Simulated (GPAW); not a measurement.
# Core-hole calculation of the O K edge in MnH4Br2O2 (C2/m)

Aim: the near-edge shape at the O K edge of MnH4Br2O2 (C2/m), and what the core hole does to it.

Method: X-ray absorption from dipole matrix elements to empty bands, plane-wave PAW LDA+U, in GPAW 26.7.0.

### Step 1. The structure

The structure is monoclinic, space group C2/m (No. 12). Conventional cell: a = 8.045 Å, b = 8.921 Å, c = 3.964 Å, α = 90.00°, β = 100.41°, γ = 90.00°. Nearest to Br lie 2 H at 2.37 Å and 2 Mn at 2.72 to 2.79 Å. Nearest to Mn lie 2 O at 2.16 Å and 4 Br at 2.72 to 2.79 Å. Nearest to O lie 2 H at 0.99 Å and 1 Mn at 2.16 Å. Nearest to H lie 1 O at 0.99 Å. Farther neighbours and most contacts between anions are not listed.

As a file:

```xyz
9
Lattice="4.0223 -4.4604 0.0000 4.0223 4.4604 0.0000 -0.7161 0.0000 3.8984" Properties=species:S:1:pos:R:3 pbc="T T T"
Br    1.5289    0.0000    2.2477
Br    5.7997    0.0000    1.6507
Mn    0.0000    0.0000    0.0000
O     4.0223    2.3017    0.0000
O     4.0223   -2.3017    0.0000
H     4.5805   -1.7151    0.5627
H     2.7481   -1.7151    3.3357
H     4.5805    1.7151    0.5627
H     2.7481    1.7151    3.3357
```

### Step 2. The field without a hole

A plain self-consistent run shows whether there is a gap and which moments survive; both decide the set-up of the core-hole run.

File scf.py:

```python
import numpy as np
from ase import Atoms
from ase.parallel import parprint, paropen
from gpaw import GPAW, PW, FermiDirac, Mixer, MixerDif, setup_paths
from gpaw.test import gen
setup_paths.insert(0, '.')
gen('O', name='nch1s', xcname='LDA', corehole=(1, 0, 0), write_xml=True)
from gpaw.mpi import world
world.barrier()

atoms = Atoms('Br2MnO2H4',
    cell=[[4.02234817, -4.46040146, 0],
     [4.02234817, 4.46040146, 0],
     [-0.71610558, 0, 3.8984251]],
    scaled_positions=[[0.241373, 0.241373, 0.576571],
     [0.758627, 0.758627, 0.423429],
     [0, 0, 0],
     [0.2419855, 0.7580145, 0],
     [0.7580145, 0.2419855, 0],
     [0.774492, 0.389977, 0.144337],
     [0.610023, 0.225508, 0.855663],
     [0.389977, 0.774492, 0.144337],
     [0.225508, 0.610023, 0.855663]],
    magmoms=[0.0, 0.0, 4.0, 0.0, 0.0, 0.0, 0.0, 0.0, 0.0],
    pbc=True)
atoms.calc = calc = GPAW(legacy_gpaw=True, mode=PW(500), xc='LDA', setups={'Mn': ':d,5', 3: 'nch1s'},
    kpts={'size': (4, 4, 6), 'gamma': True}, occupations=FermiDirac(0.05),
    charge=0, mixer=MixerDif(0.05, 8, 50), maxiter=150,
    convergence={'density': 0.0001}, txt='scf.txt')
energy = atoms.get_potential_energy() + calc.get_reference_energy()
ef = calc.get_fermi_level()
out = dict(energy=energy, fermi=ef, forces=atoms.get_forces().tolist(), magmoms=atoms.get_magnetic_moments().tolist())
parprint(f'all-electron energy {energy:.4f} eV, Fermi level {ef:.4f} eV')
ev = np.array([[calc.get_eigenvalues(k, s) for k in range(len(calc.get_ibz_k_points()))] for s in range(calc.get_number_of_spins())])
out['homo'], out['lumo'], out['counts'] = ev[ev < ef].max(), ev[ev > ef].min(), sorted(set((ev < ef).sum((0, 2)).tolist()))
out['filled'] = (ev[:, 0] < ef).sum(1).tolist()
import json
with paropen('out.json', 'w') as f:
    json.dump(out, f)
```

Run with:

```sh
OMP_NUM_THREADS=1 mpirun -n 4 gpaw python scf.py
```

Numbers of over 12 decimals in the logs are rounded to 6 here.

Log:

```text
Input parameters:
  convergence: {density: 0.0001}
  kpts: {gamma: True,
         size: (4, 4, 6)}
  maxiter: 150
  mixer: {backend: pulay,
          beta: 0.05,
          method: difference,
          nmaxold: 8,
          weight: 50}
  mode: {ecut: 500.0,
         name: pw}
  occupations: {fixmagmom: False,
                name: fermi-dirac,
                width: 0.05}
  setups: {3: nch1s,
           Mn: :d,5}

Initialize ...

[... PAW data sets ...]

Reference energy: -177184.892721  # eV

Spin-polarized calculation.
Initial magnetic moment: 4.000000

[... convergence settings ...]
Symmetries present (total): 2
  [... symmetry matrices ...]

96 k-points: 4 x 4 x 6 Monkhorst-Pack grid + [1/8,1/8,1/12]
34 k-points in the irreducible part of the Brillouin zone
       k-points in crystal coordinates                weights
   0:     0.00000000    0.00000000    0.00000000          1/96
   1:     0.00000000    0.00000000    0.16666667          2/96
   2:     0.00000000    0.00000000    0.33333333          2/96
   3:     0.00000000    0.00000000    0.50000000          1/96
   4:     0.25000000   -0.25000000    0.00000000          2/96
   5:     0.25000000   -0.25000000    0.16666667          4/96
   6:     0.25000000   -0.25000000    0.33333333          4/96
   7:     0.25000000   -0.25000000    0.50000000          2/96
   8:     0.25000000    0.00000000   -0.33333333          4/96
   9:     0.25000000    0.00000000   -0.16666667          4/96
          ...
  33:     0.50000000    0.50000000    0.50000000          1/96

Wave functions: Plane wave expansion
  Cutoff energy: 500.000 eV
  Number of coefficients (min, max): 3536, 3574
  Pulay-stress correction: 0.000000 eV/Ang^3 (de/decut=0.000000)
  Using FFTW library
  Wavefunction extrapolation:
    Improved wavefunction reuse through dual PAW basis

Occupation numbers: Fermi-Dirac:
  width: 0.0500  # eV

Eigensolver
   Davidson(niter=2)

Densities:
  Coarse grid: 32*32*21 grid
  Fine grid: 64*64*42 grid
  Total Charge: 0.000000

Density mixing:
  Method: difference
  Backend: pulay
  Linear mixing parameter: 0.05
  old densities: 8
  Width of damping distribution: 1.1
  Damping of long wavelength oscillations: 50

[... Hamiltonian set-up ...]
Number of atoms: 9
Number of atomic orbitals: 33
Number of bands in calculation: 33
Number of valence electrons: 45
Bands to converge: occupied

... initialized

Initializing position-dependent things.

Density initialized from atomic densities
Creating initial wave functions:
  33 bands from LCAO basis set

                H

            BrH
                     H Br
                    O
        Mn         H
                 O

Atomic positions and initial magnetic moments

Positions:
   0 Br     1.528887    0.000000    2.247719    ( 0.0000,  0.0000,  0.0000)
   1 Br     5.799704    0.000000    1.650706    ( 0.0000,  0.0000,  0.0000)
   2 Mn     0.000000    0.000000    0.000000    ( 0.0000,  0.0000,  4.0000)
   3 O      4.022348    2.301697    0.000000    ( 0.0000,  0.0000,  0.0000)
   4 O      4.022348   -2.301697    0.000000    ( 0.0000,  0.0000,  0.0000)
   5 H      4.580539   -1.715091    0.562687    ( 0.0000,  0.0000,  0.0000)
   6 H      2.748052   -1.715091    3.335738    ( 0.0000,  0.0000,  0.0000)
   7 H      4.580539    1.715091    0.562687    ( 0.0000,  0.0000,  0.0000)
   8 H      2.748052    1.715091    3.335738    ( 0.0000,  0.0000,  0.0000)

Unit cell:
           periodic     x           y           z      points  spacing
  1. axis:    yes    4.022348   -4.460401    0.000000    32     0.1850
  2. axis:    yes    4.022348    4.460401    0.000000    32     0.1850
  3. axis:    yes   -0.716106    0.000000    3.898425    21     0.1856

  Lengths:   6.006202   6.006202   3.963651
  Angles:   96.949434  96.949434  95.912312

Effective grid spacing dv^(1/3) = 0.1867

iter:   1   -49.716236                   +4.0016
iter:   2   -49.583526   -0.73  -1.05    +4.7005
iter:   3   -47.497251   -1.03  -1.08    +4.9507
iter:   4   -47.495836   -2.16  -1.36    +4.9578
iter:   5   -47.478584c  -2.18  -1.39    +4.9904
iter:   6   -47.571881   -1.58  -1.83    +4.9898
iter:   7   -47.409440   -2.67  -1.73    +4.9972
iter:   8   -47.380626   -2.74  -2.09    +5.0006
iter:   9   -47.382964   -4.15  -2.74    +5.0004
iter:  10   -47.379985c  -3.86  -2.61    +5.0001
iter:  11   -47.380104c  -4.50  -3.28    +5.0001
iter:  12   -47.379916c  -5.16  -3.28    +5.0000
iter:  13   -47.379918c  -6.32  -3.74    +5.0000
iter:  14   -47.379915c  -7.18  -3.87    +5.0000
iter:  15   -47.379913c  -6.50  -3.99    +5.0000
iter:  16   -47.379913c  -8.13c -4.71c   +5.0000

Converged after 16 iterations.

Dipole moment: (-0.000000, 0.000000, -0.000000) |e|*Ang

Total magnetic moment: (0.000000, 0.000000, 5.000000)
Local magnetic moments:
   0 Br ( 0.000000,  0.000000,  0.025603)
   1 Br ( 0.000000,  0.000000,  0.025603)
   2 Mn ( 0.000000,  0.000000,  4.539205)
   3 O  ( 0.000000,  0.000000,  0.012383)
   4 O  ( 0.000000,  0.000000,  0.012383)
   5 H  ( 0.000000,  0.000000,  0.001061)
   6 H  ( 0.000000,  0.000000,  0.001061)
   7 H  ( 0.000000,  0.000000,  0.001061)
   8 H  ( 0.000000,  0.000000,  0.001061)

Energy contributions relative to reference atoms: (reference = -177184.892721)

Kinetic:        +53.501045
Potential:      -53.163948
External:        +0.000000
XC:             -47.800227
Entropy (-ST):   -0.000000
Local:           +0.083216
SIC:             +0.000000
--------------------------
Free energy:    -47.379913
Extrapolated:   -47.379913

Spin contamination: 0.002326 electrons
Showing only first 2 kpts
                      Up                     Down
 Kpt  Band  Eigenvalues  Occupancy  Eigenvalues  Occupancy
  0    20     -1.06730    1.00000      3.43387    0.00000
  0    21     -0.89992    1.00000      4.33052    0.00000
  0    22     -0.80573    1.00000      5.17065    0.00000
  0    23     -0.64903    1.00000      5.56283    0.00000

  1    20     -1.15995    1.00000      4.13416    0.00000
  1    21     -1.15203    1.00000      4.69919    0.00000
  1    22     -0.87279    1.00000      5.09134    0.00000
  1    23     -0.64204    1.00000      5.45743    0.00000

Fermi level: 1.20910

Gap: 3.195 eV
Transition (v -> c):
  (s=0, k=20, n=24, [0.50, 0.00, 0.00]) -> (s=0, k=0, n=25, [0.00, 0.00, 0.00])
Direct/indirect transitions are different
Direct gap: 3.199 eV
Transition at: (s=0, k=0, n=24, [0.00, 0.00, 0.00])

Forces in eV/Ang:
  0 Br   -0.16095   -0.00000    0.06582
  1 Br    0.16095   -0.00000   -0.06582
  2 Mn    0.00000    0.00000    0.00000
  3 O     0.00000    0.60084    0.00000
  4 O     0.00000   -0.60084    0.00000
  5 H     0.22424    0.17895    0.23722
  6 H    -0.22424    0.17895   -0.23722
  7 H     0.22424   -0.17895    0.23722
  8 H    -0.22424   -0.17895   -0.23722
Scalar-relativistic atomic LDA calculation for O (Oxygen, Z=8)
Core hole in 1s state (1s occupation: 2.0)
300 radial gridpoints.
|------------------------------------------------|
|------------------------------------------------|
[... the atom generator's iteration count ...]

Energy contributions:
-------------------------
Kinetic:      +74.266897
XC:            -7.772280
Potential:   -141.018865
-------------------------
Total:        -74.524248

state      eigenvalue         ekin         rmax
-----------------------------------------------
1s^2.0 :   -18.772897    28.821965        0.130
2s^2.0 :    -0.872866     3.204810        0.874
2p^4.0 :    -0.337925     2.553337        0.813
-----------------------------------------------
(units: Bohr and Hartree)

Generating PAW setup
Kinetic energy of the core from tauc = 57.689706
Cutoffs:
rc(s)=1.300
rc(p)=1.130
rc(d)=1.170
rc(vbar)=1.300
rc(comp)=1.260
rc(nct)=1.300

Kinetic energy of the core states: 57.643930
Charge: 0.0
Core electrons: 2.0
Valence electrons: 6.0
Pseudo-core charge: 0.000776
Shape function alpha=6.299
Pseudo-electron charge 5.666261
state    eigenvalue         norm
--------------------------------
2s(2) :    -0.872866     1.079797
*s    :     0.127134
2p(4) :    -0.337925     0.876472
*p    :     0.662075
*d    :     0.000000
--------------------------------

Diagonalizing with gridspacing h=0.050

state   all-electron     PAW
-------------------------------
2s:      -0.872866    -0.873954
2p:      -0.337925    -0.341740
*d:                    0.050276
*f:                    0.077289
-------------------------------
all-electron energy -177232.2726 eV, Fermi level 1.2091 eV
```

It took 39 s on 4 MPI ranks of Arm Neoverse V2, shared host; peak memory 0.29 GiB; 2.6 min of CPU time.

The mesh shows a gap of 3.19 eV, so the hole is first treated in a charged cell, without the excited electron.

Site moments (μB): 0.03, 0.03, 4.54, 0.01, 0.01, 0.00, 0.00, 0.00, 0.00.

### Step 3. Spectrum without a core hole, O atom 4

This cheap baseline ignores the attraction of the hole: it shows the absorber's empty states as they are in the ground state. The data set with a hole of occupation 0 only carries the core orbital.

The absorber has 2 H at 0.99 Å and 1 Mn at 2.16 Å (distorted trigonal planar, site symmetry 2).

File xas.py:

```python
import numpy as np
from ase import Atoms
from ase.parallel import parprint, paropen
from gpaw import GPAW, PW, FermiDirac, Mixer, MixerDif, setup_paths
from gpaw.test import gen
setup_paths.insert(0, '.')
gen('O', name='nch1s', xcname='LDA', corehole=(1, 0, 0), write_xml=True)
from gpaw.mpi import world
world.barrier()

atoms = Atoms('Br2MnO2H4',
    cell=[[4.02234817, -4.46040146, 0],
     [4.02234817, 4.46040146, 0],
     [-0.71610558, 0, 3.8984251]],
    scaled_positions=[[0.241373, 0.241373, 0.576571],
     [0.758627, 0.758627, 0.423429],
     [0, 0, 0],
     [0.2419855, 0.7580145, 0],
     [0.7580145, 0.2419855, 0],
     [0.774492, 0.389977, 0.144337],
     [0.610023, 0.225508, 0.855663],
     [0.389977, 0.774492, 0.144337],
     [0.225508, 0.610023, 0.855663]],
    magmoms=[0.0, 0.0, 4.0, 0.0, 0.0, 0.0, 0.0, 0.0, 0.0],
    pbc=True)
atoms.calc = calc = GPAW(legacy_gpaw=True, mode=PW(500), xc='LDA', setups={'Mn': ':d,5', 3: 'nch1s'},
    kpts={'size': (4, 4, 6), 'gamma': True}, occupations=FermiDirac(0.02),
    charge=0, mixer=MixerDif(0.05, 8, 50), maxiter=150,
    convergence={'density': 0.0001}, txt='scf.txt')
energy = atoms.get_potential_energy() + calc.get_reference_energy()
ef = calc.get_fermi_level()
out = dict(energy=energy, fermi=ef, forces=atoms.get_forces().tolist(), magmoms=atoms.get_magnetic_moments().tolist())
parprint(f'all-electron energy {energy:.4f} eV, Fermi level {ef:.4f} eV')
ev = np.array([[calc.get_eigenvalues(k, s) for k in range(len(calc.get_ibz_k_points()))] for s in range(calc.get_number_of_spins())])
out['homo'], out['lumo'], out['counts'] = ev[ev < ef].max(), ev[ev > ef].min(), sorted(set((ev < ef).sum((0, 2)).tolist()))
out['filled'] = (ev[:, 0] < ef).sum(1).tolist()

from ase.units import Ha
from gpaw.xas import dipole_matrix_elements
nb = int(calc.get_number_of_electrons() / 2) + 91
top, nb = nb, nb + 8 + nb // 12
nscf = calc.fixed_density(kpts={'size': (4, 4, 6), 'gamma': True}, nbands=nb,
    convergence={'bands': top, 'eigenstates': 1e-5}, maxiter=60, txt='nscf.txt')
cell = atoms.cell.array
ops = [cell.T @ U.T @ np.linalg.inv(cell.T) for U in nscf.wfs.kd.symmetry.op_scc]
filled = [25, 20]  # bands filled in the ground state, by spin
E = np.arange(-25, 34, 0.1)
fwhm = np.interp(E, [4, 25], [0.9, 3.5])
Y, X, zero, highest = 0, 0, 1e9, 1e9
for spin in range(nscf.get_number_of_spins()):
    wfs = nscf.wfs
    A = dipole_matrix_elements(wfs.setups[3])
    eps = np.zeros((wfs.kd.nibzkpts, nb))
    d = np.zeros((3, A.shape[1], wfs.kd.nibzkpts, nb), complex)
    for kpt in wfs.kpt_u:
        if kpt.s == spin and 3 in kpt.P_ani:
            eps[kpt.k] = kpt.eps_n * Ha
            d[:, :, kpt.k] = (kpt.weight * wfs.nspins / 2) ** 0.5 * np.inner(A, kpt.P_ani[3])
    world.sum(eps)
    world.sum(d)
    T = np.einsum('amkn,bmkn->abkn', d, d.conj()).real
    T = sum(np.einsum('ai,ijkn,bj->abkn', R, T, R) for R in ops) / len(ops)
    empty = np.ones_like(eps, bool) & (np.arange(nb) >= filled[spin])
    zero, highest = min(zero, eps[empty].min()), min(highest, eps[:, top - 1].min())
    lines = [(eps, T, empty)] if spin == 0 else lines + [(eps, T, empty)]
for eps, T, empty in lines:
    f = np.einsum('aakn->akn', T).reshape(3, -1)
    x = eps.ravel() - zero
    w = np.interp(x, E, fwhm) / 2.35482
    g = np.exp(-0.5 * ((E[:, None] - x) / w) ** 2) / (w * (2 * np.pi) ** 0.5)
    Y = Y + (f * empty.ravel()) @ g.T
    X = X + (f * ~empty.ravel()) @ g.T
out.update(E=E.round(2).tolist(), xas=Y.tolist(), xes=X.tolist(), zero=zero, valid=highest - zero, nk=len(eps), nb=nb)
for i in range(0, len(E), 10):
    parprint(f'{E[i]:7.2f}', *(f'{v:10.3e}' for v in Y[:, i]))
import json
with paropen('out.json', 'w') as f:
    json.dump(out, f)
```

Run with:

```sh
OMP_NUM_THREADS=1 mpirun -n 4 gpaw python xas.py
```

Log:

```text
Input parameters:
  convergence: {density: 0.0001}
  kpts: {gamma: True,
         size: (4, 4, 6)}
  maxiter: 150
  mixer: {backend: pulay,
          beta: 0.05,
          method: difference,
          nmaxold: 8,
          weight: 50}
  mode: {ecut: 500.0,
         name: pw}
  occupations: {fixmagmom: False,
                name: fermi-dirac,
                width: 0.02}
  setups: {3: nch1s,
           Mn: :d,5}

[...]
2s:      -0.872866    -0.873954
2p:      -0.337925    -0.341740
*d:                    0.050276
*f:                    0.077289
-------------------------------
all-electron energy -177232.2726 eV, Fermi level 1.2091 eV
 -25.00 9.417e-252 8.180e-252 7.456e-252
 -24.00 5.320e-242 4.579e-242 4.161e-242
 -23.00 1.915e-232 1.633e-232 1.480e-232
 -22.00 4.389e-223 3.707e-223 3.354e-223
[...]
32.00  1.331e-04  1.427e-04  1.227e-04
  33.00  1.230e-04  1.245e-04  1.190e-04
[key lines of the parts left out:]
Converged after 16 iterations.
Dipole moment: (-0.000000, 0.000000, -0.000000) |e|*Ang
Free energy:    -47.379913
Fermi level: 1.20910
```

It took 2.8 min on 4 MPI ranks; peak memory 0.55 GiB.

The O K spectrum, O atom 4, no core hole (energy from the lowest empty level; intensity scaled to a mean of 1 over the first 20 eV; polarised curves are means over the symmetry-equivalent atoms):

| E (eV) | isotropic | ε ∥ x | ε ∥ y | ε ∥ z |
| --- | --- | --- | --- | --- |
| -2.0 | 0.00 | 0.00 | 0.00 | 0.00 |
| -1.4 | 0.00 | 0.00 | 0.00 | 0.00 |
| -0.8 | 0.00 | 0.00 | 0.00 | 0.00 |
| -0.2 | 0.00 | 0.00 | 0.00 | 0.00 |
| 0.4 | 0.01 | 0.01 | 0.02 | 0.01 |
| 1.0 | 0.07 | 0.05 | 0.12 | 0.04 |
| 1.6 | 0.25 | 0.20 | 0.36 | 0.19 |
| 2.2 | 0.56 | 0.50 | 0.67 | 0.51 |
| 2.8 | 0.57 | 0.53 | 0.73 | 0.45 |
| 3.4 | 0.70 | 0.59 | 0.90 | 0.61 |
| 4.0 | 1.03 | 0.90 | 1.29 | 0.91 |
| 4.6 | 1.50 | 1.42 | 1.69 | 1.38 |
| 5.2 | 2.31 | 2.43 | 2.08 | 2.42 |
| 5.8 | 2.66 | 2.83 | 2.37 | 2.76 |
| 6.4 | 2.31 | 2.22 | 2.45 | 2.25 |
| 7.0 | 1.73 | 1.52 | 1.98 | 1.68 |
| 7.6 | 1.30 | 1.13 | 1.49 | 1.28 |
| 8.2 | 1.04 | 0.89 | 1.24 | 1.00 |
| 8.8 | 0.94 | 0.79 | 1.18 | 0.85 |
| 9.4 | 0.94 | 0.80 | 1.24 | 0.78 |
| 10.0 | 0.93 | 0.81 | 1.29 | 0.70 |
| 10.6 | 0.89 | 0.81 | 1.19 | 0.67 |
| 11.2 | 0.86 | 0.83 | 1.01 | 0.73 |
| 11.8 | 0.82 | 0.81 | 0.85 | 0.82 |
| 12.4 | 0.77 | 0.75 | 0.72 | 0.85 |
| 13.0 | 0.71 | 0.71 | 0.63 | 0.80 |
| 13.6 | 0.67 | 0.71 | 0.57 | 0.75 |
| 14.2 | 0.69 | 0.75 | 0.56 | 0.77 |
| 14.8 | 0.78 | 0.86 | 0.63 | 0.84 |
| 15.4 | 0.90 | 1.02 | 0.73 | 0.94 |
| 16.0 | 1.02 | 1.18 | 0.84 | 1.03 |
| 16.6 | 1.09 | 1.26 | 0.91 | 1.11 |
| 17.2 | 1.11 | 1.24 | 0.95 | 1.15 |
| 17.8 | 1.09 | 1.14 | 0.98 | 1.14 |
| 18.4 | 1.02 | 1.00 | 1.00 | 1.07 |
| 19.0 | 0.95 | 0.86 | 0.99 | 0.98 |
| 19.6 | 0.87 | 0.76 | 0.96 | 0.90 |
| 20.2 | 0.81 | 0.70 | 0.91 | 0.83 |
| 20.8 | 0.76 | 0.67 | 0.84 | 0.78 |
| 21.4 | 0.71 | 0.65 | 0.77 | 0.72 |
| 22.0 | 0.67 | 0.64 | 0.70 | 0.66 |
| 22.6 | 0.63 | 0.63 | 0.65 | 0.62 |
| 23.2 | 0.62 | 0.63 | 0.62 | 0.60 |
| 23.8 | 0.63 | 0.66 | 0.62 | 0.61 |
| 24.4 | 0.66 | 0.70 | 0.64 | 0.63 |
| 25.0 | 0.69 | 0.73 | 0.68 | 0.65 |
| 25.6 | 0.71 | 0.74 | 0.72 | 0.67 |
| 26.2 | 0.72 | 0.74 | 0.75 | 0.68 |
| 26.8 | 0.73 | 0.73 | 0.77 | 0.70 |
| 27.4 | 0.74 | 0.73 | 0.77 | 0.73 |
| 28.0 | 0.76 | 0.74 | 0.78 | 0.76 |
| 28.6 | 0.78 | 0.76 | 0.78 | 0.80 |
| 29.2 | 0.80 | 0.78 | 0.80 | 0.82 |
| 29.8 | 0.81 | 0.79 | 0.82 | 0.81 |
| 30.4 | 0.80 | 0.79 | 0.83 | 0.78 |
| 31.0 | 0.78 | 0.77 | 0.83 | 0.73 |
| 31.6 | 0.75 | 0.74 | 0.80 | 0.69 |

Main maxima below 24 eV (height): 5.7 eV (2.66) and 17.1 eV (1.11). A K edge sees empty p states on the absorber.

The same matrix elements for filled bands give the O K emission of O atom 4 (ground-state approximation; energy from the lowest empty level, largest value 1):

| E (eV) | emission |
| --- | --- |
| -24.00 | 0.00 |
| -23.25 | 0.02 |
| -22.50 | 0.03 |
| -21.75 | 0.00 |
| -21.00 | 0.00 |
| -20.25 | 0.00 |
| -19.50 | 0.00 |
| -18.75 | 0.00 |
| -18.00 | 0.00 |
| -17.25 | 0.00 |
| -16.50 | 0.00 |
| -15.75 | 0.00 |
| -15.00 | 0.00 |
| -14.25 | 0.00 |
| -13.50 | 0.00 |
| -12.75 | 0.00 |
| -12.00 | 0.02 |
| -11.25 | 0.72 |
| -10.50 | 0.57 |
| -9.75 | 0.16 |
| -9.00 | 0.34 |
| -8.25 | 0.68 |
| -7.50 | 0.15 |
| -6.75 | 0.09 |
| -6.00 | 0.49 |
| -5.25 | 0.85 |
| -4.50 | 0.47 |
| -3.75 | 0.18 |
| -3.00 | 0.01 |
| -2.25 | 0.00 |
| -1.50 | 0.00 |
| -0.75 | 0.00 |
| 0.00 | 0.00 |
| 0.75 | 0.00 |
| 1.50 | 0.00 |
| 2.25 | 0.00 |
| 3.00 | 0.00 |

Emission maxima: -11.0 eV (1.00), -8.4 eV (0.72) and -5.4 eV (0.89).

(Continued in part 2 of 3.)

[Banner, clock and machine lines of the logs are left out without a mark of their own.]

[Logs are printed without paths, hosts, clocks, repeated set-up lines and the standing remarks that a program may print on its own settings, such as how far it seeks lower states.]

[Hosts, paths, dates, database ids (printed as entryN), source tags and the programs' standing remarks are cut or masked in the printed files.]

[Lists of maxima count a maximum above −3 eV only where it reaches 4 % of the highest in the window and stands out from its surroundings by 2 % of it (1.5 % where it reaches 55 %); shoulders and weaker maxima are passed over, and of the rest the first, up to two pre-edge ones and the few strongest are named.]
